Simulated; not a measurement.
# Angle-resolved view of PtSe2 on SnS2, part 2 of 5

Wanted: the spectral function of PtSe2 on SnS2 in each sheet's zone.

DFT, PBEsol, plane-wave PAW, default files, scalar-relativistic (the session's first sound run).

So far, work function, upper face (eV): step 2 (relaxation) 5.43.

## (3) Effective bands

The two sheets share one cell, so nothing needs unfolding; each state is weighed by the sheet it lies on.

The input, input.yaml:

```yaml
crystal:
  lattice:
    - [3.69992344, 0.0, 0.0]
    - [-1.84996172, 3.2042276911, 0.0]
    - [0.0, 0.0, 22.6030643076]
  atoms:
    - { symbol: Se, position: [0.6666666667, 0.3333333333, 0.6770458828] }
    - { symbol: Pt, position: [0.0, 0.0, 0.6194798981] }
    - { symbol: Se, position: [0.3333333333, 0.6666666667, 0.5632493893] }
    - { symbol: S, position: [0.6666666667, 0.3333333333, 0.4530669005] }
    - { symbol: Sn, position: [0.3333333333, 0.6666666667, 0.388506935] }
    - { symbol: S, position: [0.0, 0.0, 0.3246107683] }
kpoints:
  mp_grid: { grid: [12, 12, 1] }
scf:
  occupations: { method: fermi_dirac, width: 0.02 }
  n_extra_bands: 9
hamiltonian:
  xc: pbesol
  pseudopotentials: { kind: paw }
output:
  forces: true
  write_potential: true
  volumetric_format: []
  efg: { contact_densities: true }
  dos:
    projected: true
    de: 0.05
    e_range: [-30, 12]
    method: { smearing: { sigma: 0.12, scheme: gaussian } }
  eigenstates:
    kpoints:
      - [-0.33333333, -0.33333333, 0.0]
      - [-0.36666667, -0.31666667, 0.0]
      - [-0.4, -0.3, 0.0]
      - [-0.43333333, -0.28333333, 0.0]
      - [-0.46666667, -0.26666667, 0.0]
      - [0.5, -0.25, 0.0]
      # [... 40 more points ...]
      - [-0.36666667, -0.36666667, 0.0]
      - [-0.35, -0.35, 0.0]
    e_range: [-6.0, 4.0]
    unfold:
      supercell_matrix: [[1, 1, 0], [-1, 0, 0], [0, 0, 1]]
      layers: { axis: 3, edges: [0.024918, 0.508157, 0.976738] }
efield:
  axis: 3
  dipole_correction: true
```

Command:

```console
$ dft run input.yaml --threads 4 --pin off --max-ram 12288MiB --backend cpu --events-out ev --progress --plain --runs-dir out
```

Numbers of over 12 decimals in the logs are rounded to 6 here.

The log of the run:

```text
[...]
Sn, Pt: output.efg is read without spin–orbit coupling, which moves field gradients at and beside such atoms by some per cent and up to a factor of two; PAW files take it under magnetization.noncollinear and magnetization.spin_orbit
[...]
Crystal: 6 atoms, lattice volume = 267.968 Å³
Basis set: ecut = 420 eV, 5235 PW (Γ), exchange–correlation on 50×50×320 points (8 copies of the dense FFT grid, shifted against one another)
Bands: 47, of which v1, the nominal top of the filled ones, is band 38 counted from 1 (37 counted from 0)
Symmetry: 6 space group operations
[...]
k-points: 19 of 144 (time reversal used)
[...]
SCF iter   1: F=—  HF=-30954.165757 eV  |F-HF|=—  |Δ(HF+E_count)|=         —  Δρ=3.69e-3  dr2=1.50e-1  ethr=1.77e-3  p=0.027 e·Å  D=1.86e-2 V/Å  ΔV_dip=-0.42 eV  dr2_dipole=4.13e-2  V_vac-E_F(+/−)=5.11/5.53 eV  ⟨swp⟩=9.7  Hψ=4133  notcnv=0
[...]
SCF iter  10: F=-30954.128679 eV  HF=-30954.128679 eV  |F-HF|=2.31e-9  |Δ(HF+E_count)|=   1.18e-8  Δρ=1.14e-6  dr2=1.17e-8  ethr=1.32e-10  p=-0.004 e·Å  D=-2.52e-3 V/Å  ΔV_dip=0.06 eV  dr2_dipole=4.49e-9  V_vac-E_F(+/−)=5.43/5.37 eV  ⟨swp⟩=19.0  Hψ=6660  notcnv=0
SCF 1 converged in 10 iterations: F = -30954.128679 eV  dr2 = 1.17e-8
[...]
NSCF: frozen V_eff on 48 k-points
efield: sawtooth ramp at fractional position 0.9508 (kept from the solve that this one continues, or follows in the run), width 0.1000; the density the first Hamiltonian is built on has a dipole p = -0.004 e·Å; the dipole correction subtracts the counter field D = -2.52e-3 V/Å, which shifts the + side's vacuum level by +0.06 eV against the − side's; the planar-averaged density in the ramp window peaks in size at 4.2e-6 e/Å³
SCF converged after 10 iterations
Free energy (F): -30954.128679 eV
[...]
Internal energy: -30954.127122 eV  (E = F + TS)
E sigma→0 (E₀):  -30954.127901 eV
Entropy (-TS):   -0.001557 eV (-0.259 meV/atom)
Fermi energy:    1.979081 eV
Dipole field:    D = -0.002444 V/Å  (p = -0.003619 e·Å, saw-weighted, corrected)
Work function:   Φ+ = 5.4262 eV   Φ− = 5.3710 eV
[...]
--- Forces (eV/Å), atoms counted from 1 ---
  atom   1  Se    -0.00000000    -0.00000000     0.09181858
  atom   2  Pt     0.00000000     0.00000000     0.06216588
  atom   3  Se    -0.00000000     0.00000000     0.04264641
  atom   4  S      0.00000000    -0.00000000    -0.04033261
  atom   5  Sn     0.00000000     0.00000000    -0.08859805
  atom   6  S      0.00000000     0.00000000    -0.06767898
  max |Σ_I F_I| component: 2.12e-5 eV/Å
--- PAW observables at the nuclei: V_zz in 10²¹ V/m², potentials from the cell's mean, atoms counted from 1 ---
  atom   1  Se V_zz =    -9.883178   η = 0.0000   by run symmetry: allowed
            electrostatic potential = -4703.422333 V   contact ρ = 262405.754516 e/Å³
  atom   2  Pt V_zz =    +8.737050   η = 0.0000   by run symmetry: allowed
            electrostatic potential = -16102.908711 V   contact ρ = 12069405.055950 e/Å³
  atom   3  Se V_zz =    -7.121090   η = 0.0000   by run symmetry: allowed
            electrostatic potential = -4703.272175 V   contact ρ = 262408.018365 e/Å³
  atom   4  S  V_zz =    -4.860861   η = 0.0000   by run symmetry: allowed
            electrostatic potential = -1627.342261 V   contact ρ = 19705.583292 e/Å³
  atom   5  Sn V_zz =    +1.472087   η = 0.0000   by run symmetry: allowed
            electrostatic potential = -8162.913905 V   contact ρ = 1234530.374127 e/Å³
  atom   6  S  V_zz =    -6.274627   η = -0.0000   by run symmetry: allowed
            electrostatic potential = -1627.445494 V   contact ρ = 19704.595669 e/Å³
--- Band table (eV; the first three rows and the last of 19) ---
  k-point 0: bands = [... 34 lower, 0.4759, 1.3535, 1.5827, 1.5827, 3.1793, 4.0826, 4.6851, 4.6851, ... 5 higher]
  k-point 1: bands = [... 34 lower, 0.3550, 1.4003, 1.5898, 1.7426, 3.3392, 4.1872, 4.4824, 4.5623, ... 5 higher]
  k-point 2: bands = [... 34 lower, 0.3813, 1.4027, 1.5224, 1.9187, 3.1217, 3.6176, 4.3429, 5.0865, ... 5 higher]
  k-point 18: bands = [... 34 lower, -0.3004, 0.0316, 0.5820, 0.6919, 3.0057, 3.6832, 3.7784, 6.4464, ... 5 higher]
```

Run time: 24 s. Hardware: 4 threads of Arm Neoverse V2, shared host; peak memory 0.69 GiB; 92 s of CPU time.

Reading the cycles: dr2 is the Hartree energy of the density residual (eV), the measure of convergence; HF is the Harris–Foulkes estimate of the energy, which meets the free energy F at convergence.

This step gave:

```
free energy                                    : -30954.1287 eV
energy at zero smearing                        : -30954.1279 eV
smearing term TS                               : 0.001557 eV
zero of energy                                 : valence-band maximum
share of occupied states in no projected shell : 0.0071 of the occupied states in the window
```

A(k,E), total over k along the path and E. Zero: top of the filled bands on the mesh.

Ten even steps from '0' (0.22 eV⁻¹) to '9' (4.50 eV⁻¹), each cell a mean:
```
542234533321112321123210123345
234444555432223333321000001332
333333322111221233200000001333
110000000000000011220000012111
000000001100000110022110120000
000001123332122332101222200000
000123334567777654310001000000
001221255445554456432100000000
232112431112221113543322223332
542135311124553222344334444456
445665334589997434466654544444
566754468877987754457776666655
444555566677678864324689764444
566545642363235575444589976655
432123212644444446655554554444
322232127765456754687644454333
665543589421111363334444445566
346777872100000135223444566533
345555531000000013543245667543
865555321000000012444432223678
776665554332223345676533333477
765556667777777776434322234566
```
Columns: k along the path (Å⁻¹) from 0 to 2.68; rows upwards: E (eV) from -5.66 to 1.93.

A(k,E), top over k along the path and E. Zero: top of the filled bands on the mesh.

Ten even steps from '_' (0.10 eV⁻¹) to '@' (3.65 eV⁻¹), each cell a mean:
```
++--::::--====--::--..______..::......::--::......::==--==++
::------------==--::..________..::::--::..__________..::::::
::::..............____________..::::..________________....::
____________________________________________________________
________________....__________....__________________________
__________..::--------::::::::----::..______________________
______..::------++**##########****++--..____________________
__..::--::..--****++++++++++++++**##++--::..________________
------....::++==........::........--++==--::......::::------
**==::..::++--..____..::--::..____..::==--::::::::--====++**
::--====++==..____..----::----..____..--==--::::----------::
..::--====::......--::......::--::....::==++**++==--::::::..
::::--==--::::::--::..........::----::::--++##@@**==--::::::
++****==--------................::::----==++%%@@@@##****++++
====::............::--======--::....::::--++==--====--======
--::............--**##**++******==----====--::..::----::::--
****++--::::--++**==::......::--==--::::..........::==++****
::--++********++::..__________..::--::::::--------==++==--::
..::::--------::..______________..::==----::==++++++++--::..
::::----====--::....__________....::--==--====--::::::----::
============****++==----------==++**####**++======------====
**++----++****##%%%%%%%%%%%%%%%%%%**++--::........::::--==**
```
Columns: k along the path (Å⁻¹) from 0 to 2.68; rows upwards: E (eV) from -5.66 to 1.93.

A(k,E), bottom over k along the path and E. Zero: top of the filled bands on the mesh.

Ten even steps from '_' (0.07 eV⁻¹) to '@' (3.58 eV⁻¹), each cell a mean:
```
....______........................______________________....
........::::::::::::--::::::--::::....__________________....
::::::::::::::........::::::....::::::______________..::::::
__________________________________..::::..________..::..____
______________________________________::--::......::..______
__________________..__________..________..::----::..________
____________________..........______________....____________
______________________......________________________________
______________________......____________..............______
________....____....::------::::::::......::::::::....______
::::::------::--==++##%%@@%%++==--========--------::..::::::
======------==**####**%%@@@@##++==--====------::--====++++==
--::::::----==++====##%%**##%%%%==::........::::::::::::::--
......::::::==::..--**::::::==++##==::......................
________..--::..::++::______::----**++--::::::::::......____
______..--......++--__________::::::==++++====----::::..____
....::--::..::====______________--....::--======--::::......
__..::::::::--==..______________..::..__........::--::::..__
::--------::--..__________________..::..______....::------::
##++--::::--..______________________..::..__________::==++##
++==------::..______________________..::..__________..::==++
::::::::....__________________________..::::......::::--::::
```
Columns: k along the path (Å⁻¹) from 0 to 2.68; rows upwards: E (eV) from -5.66 to 1.93.

Peaks of A(k,E) at the labelled points: for each region the eleven nearest the zero at most, each over 6 % of that point's highest, and the highest may be left out; weight and spread sum the levels within three half widths or 0.3 eV, so near peaks share levels. Peaks of the spectral function, the first 40 of 59 rows:

```csv
point,weight on,E (eV),A (1/eV),weight near the peak,rms spread of levels (eV)
K,total,-5.4,3.244,6,0.391
K,total,-4.94,4.729,4,0.215
K,total,-3.78,3.275,2,0.068
K,total,-2.86,3.181,2,0.085
K,total,-2.22,2.58,3,0.361
K,total,-1.92,2.567,3,0.364
K,total,-1.3,3.305,2,0.055
K,total,1.08,1.878,1,0
K,total,1.78,3.161,2,0.048
K,top,-5.44,2.431,2.981,0.283
K,top,-4.94,1.243,1.487,0.24
K,top,-3.8,2.79,1.781,0.067
K,top,-2.9,2.706,1.82,0.085
K,top,-1.3,2.884,1.863,0.055
K,top,1.08,0.964,0.472,0
K,top,1.78,2.285,1.457,0.046
K,bottom,-4.94,3.486,2.513,0.094
K,bottom,-3.72,0.517,0.219,0.014
K,bottom,-2.22,1.788,1.853,0.261
K,bottom,-1.94,1.775,1.749,0.216
K,bottom,1.06,0.915,0.528,0
K,bottom,1.82,0.909,0.543,0.034
Γ,total,-5.62,3.879,3,0.12
Γ,total,-3.28,3.49,2,0
Γ,total,-2.04,4.524,6,0.328
Γ,total,-1.64,4.941,5,0.239
Γ,total,-0.38,4.177,3,0.108
Γ,total,1.24,1.859,1,0
Γ,top,-5.64,3.695,2.76,0.114
Γ,top,-3.28,3.281,1.999,0
Γ,top,-2.44,0.739,0.296,0.101
Γ,top,-1.46,1.753,0.991,0.092
Γ,top,-0.38,3.656,2.581,0.098
Γ,top,1.24,0.393,0.161,0
Γ,bottom,-5.4,0.41,0.24,0.021
Γ,bottom,-2.04,4.07,4.736,0.281
Γ,bottom,-1.68,3.958,4.009,0.203
Γ,bottom,-0.6,0.847,0.419,0.063
Γ,bottom,1.24,1.466,0.839,0
M,total,-4.4,3.206,3,0.291
```

The DOS has structure finer than the step of the table below, so its rows give means over 1 eV, whole bins alone (the curve runs from -24.0 to 4.71 eV). Peaks (eV: height): total -22.1: 36.7, -12.8: 8.30, -5.3: 8.34, -2.7: 9.22; S 3p -5.6: 1.38, -4.5: 1.51, -3.4: 2.04, -1.9: 5.37; Pt 5d -5.3: 3.58, -3.5: 2.41, -2.7: 5.15, 2.1: 1.52; Se 4p -5.3: 2.87, -0.4: 2.51, 1.6: 2.24, 2.1: 3.48; S 3s -13.0: 1.63, -12.4: 4.96.

* holds the states left over by the projection beside any projected weight of its own. Table of DOS by E, zero at the top of the filled bands on the mesh; means over each step; 7 of 11 lines; values in states/eV/cell:

```csv
E (eV),total,S 3p,Pt 5d,Se 4p,S 3s,Se 4s,Sn 5p
-23,2.1e-4,0,0,0,0,0,0
-22,10.00,0.0282,0,9.6e-5,0.0210,8.0e-6,0.00326
-21,0,0,0,0,0,0,0
-20,0,0,0,0,0,0,0
-19,0,0,0,0,0,0,0
-18,0,0,0,0,0,0,0
-17,0,0,0,0,0,0,0
-16,0,0,0,0,0,0,0
-15,0.352,0.0105,5.5e-4,0.00345,0.153,0.0609,0.0205
-14,1.61,0.0383,0.0116,0.0383,0.493,0.577,0.146
-13,4.63,0.0335,0.232,0.0537,1.35,2.48,0.341
-12,1.40,0.00865,0.0188,0.00573,0.992,0.231,0.101
-11,0,0,0,0,0,0,0
-10,0,0,0,0,0,0,0
-9,0.0215,0.00788,2.1e-5,1.1e-4,4.7e-4,1.8e-5,8.4e-6
-8,1.14,0.421,0.00121,0.00794,0.111,4.8e-4,0.00459
-7,0.987,0.276,0.0707,0.157,0.164,0.00634,0.00512
-6,3.01,0.493,0.905,1.07,0.0611,0.0469,0.208
-5,4.84,0.903,1.70,1.53,0.0800,0.104,0.357
-4,5.08,1.36,1.82,1.15,0.0657,0.102,0.450
-3,4.85,1.54,2.12,0.649,0.0523,0.0592,0.268
-2,5.99,3.46,1.03,1.18,0.0181,0.0731,0.0733
-1,2.85,0.359,0.646,1.73,0.00802,0.0192,0.0104
0,1.58,0.283,0.159,0.925,0.0154,0.00521,0.0147
1,2.00,0.756,0.207,0.388,0.0214,0.0277,0.0437
2,3.51,0.203,0.885,2.01,0.0230,0.0699,0.0737
3,0.720,0.0819,0.0485,0.135,0.0712,0.00141,0.303
4,2.18,0.425,0.00781,0.0531,0.138,0.00438,1.17
```

Simulated valence spectra by photon energy, shown to 13 eV, since a deeper line would dwarf them at some energies; the 100 % can be that line's tail at the edge; this run's widths, added to any smearing of the DOS itself: Gaussian 0.2 eV, Lorentzian 0.05 eV. Table of intensity by binding energy, zero at the top of the filled bands on the mesh; values in % of the maximum within 13 eV:

```csv
binding energy (eV),21.2 eV,100 eV,1486.7 eV,2150 eV,5950 eV
-1.0,0.267,0.193,0.216,0.205,0.193
-0.5,0.526,0.344,0.400,0.378,0.351
0.0,10.6,5.40,7.19,6.64,6.01
0.5,42.1,21.8,28.7,26.8,24.1
1.0,35.4,23.0,26.9,25.7,23.8
1.5,44.1,32.7,34.0,32.2,29.8
2.0,47.4,46.9,37.2,34.2,30.6
2.5,69.7,69.4,67.6,67.0,66.4
3.0,30.5,30.8,29.2,28.8,28.3
3.5,58.7,59.0,57.1,56.5,55.9
4.0,66.7,59.8,61.7,60.7,60.1
4.5,42.3,36.8,38.0,37.0,36.5
5.0,42.2,35.1,37.9,37.2,36.8
5.5,81.9,70.4,75.3,74.3,73.2
6.0,21.2,15.6,18.3,17.8,18.0
6.5,15.1,12.1,14.5,14.1,15.3
7.0,1.89,2.84,3.44,3.42,4.70
7.5,1.24,2.39,2.98,3.01,4.62
8.0,1.90,3.84,4.82,4.93,8.08
8.5,0.793,1.48,1.91,1.98,3.36
9.0,0.129,0.168,0.201,0.198,0.246
9.5,0.0941,0.132,0.159,0.156,0.184
10.0,0.0749,0.126,0.155,0.152,0.179
10.5,0.0618,0.138,0.173,0.171,0.207
11.0,0.0521,0.181,0.229,0.227,0.285
11.5,-,0.308,0.396,0.394,0.510
12.0,-,1.27,1.77,1.75,2.24
12.5,-,36.0,47.4,47.5,62.8
```

Maxima picked by a test of local sharpness, so broad peaks and shoulders can be missing; peaks within 0.45 eV of a curve's cut are left out. Valence peaks, by row, the first 40 of 53 rows:

```csv
photon energy (eV),binding energy (eV),height (% of the maximum within 13 eV),main shell,its share (%)
21.2,6.511,15.32,Se 4p,51.48
21.2,5.311,95.75,Pt 5d,63.71
21.2,4.011,67.65,Pt 5d,62.14
21.2,3.511,59.61,Pt 5d,72.59
21.2,2.661,100,Pt 5d,79.29
21.2,2.161,48.61,Pt 5d,44.57
21.2,1.661,48.45,Se 4p,42.19
21.2,0.6115,43.44,Se 4p,69.55
100,22.06,191.7,Sn 4d,99.68
100,12.76,62.71,Se 4s,74.53
100,8.161,4.95,S 3p,62.04
100,6.561,12.43,Pt 5d,50.53
100,5.311,82.13,Pt 5d,80.45
100,4.011,60.59,Pt 5d,75.16
100,3.511,59.84,Pt 5d,78.33
100,2.661,100,Pt 5d,85.89
100,2.061,47.14,Pt 5d,44.59
100,1.011,23.14,Pt 5d,64.09
100,0.6615,24.01,Pt 5d,57.97
1487,22.06,670.8,Sn 4d,99.92
1487,14.01,12.26,Se 4s,52.15
1487,12.81,68.86,Se 4s,68.99
1487,8.161,6.25,Sn 5s,60.44
1487,6.511,14.84,Pt 5d,44.01
1487,5.311,88.63,Pt 5d,74.74
1487,4.011,62.5,Pt 5d,73.04
1487,3.511,58.03,Pt 5d,80.97
1487,2.661,100,Pt 5d,86.11
1487,1.661,37.45,Pt 5d,54.26
1487,0.6615,30.39,Se 4p,51.41
2150,22.06,536.4,Sn 4d,99.91
2150,14.01,12.57,Se 4s,53.29
2150,12.81,70.51,Se 4s,69.97
2150,8.161,6.411,Sn 5s,67.52
2150,6.511,14.42,Pt 5d,46.18
2150,5.311,87.6,Pt 5d,77.11
2150,4.011,61.51,Pt 5d,75.68
2150,3.511,57.49,Pt 5d,83.35
2150,2.661,100,Pt 5d,87.8
2150,1.661,35.01,Pt 5d,59.19
```

(Part 2 of 5 ends here.)

[Logs are printed without paths, hosts, clocks, repeated set-up lines and the standing remarks that a program may print on its own settings, such as how far it seeks lower states.]

[Hosts, paths, dates, database ids (printed as entryN), source tags and the programs' standing remarks are cut or masked in the printed files.]

[Maps of the electrostatic potential energy from the program leave out the sawtooth potential of an applied field or a dipole correction, so their vacuum need not be flat; work functions include it.]
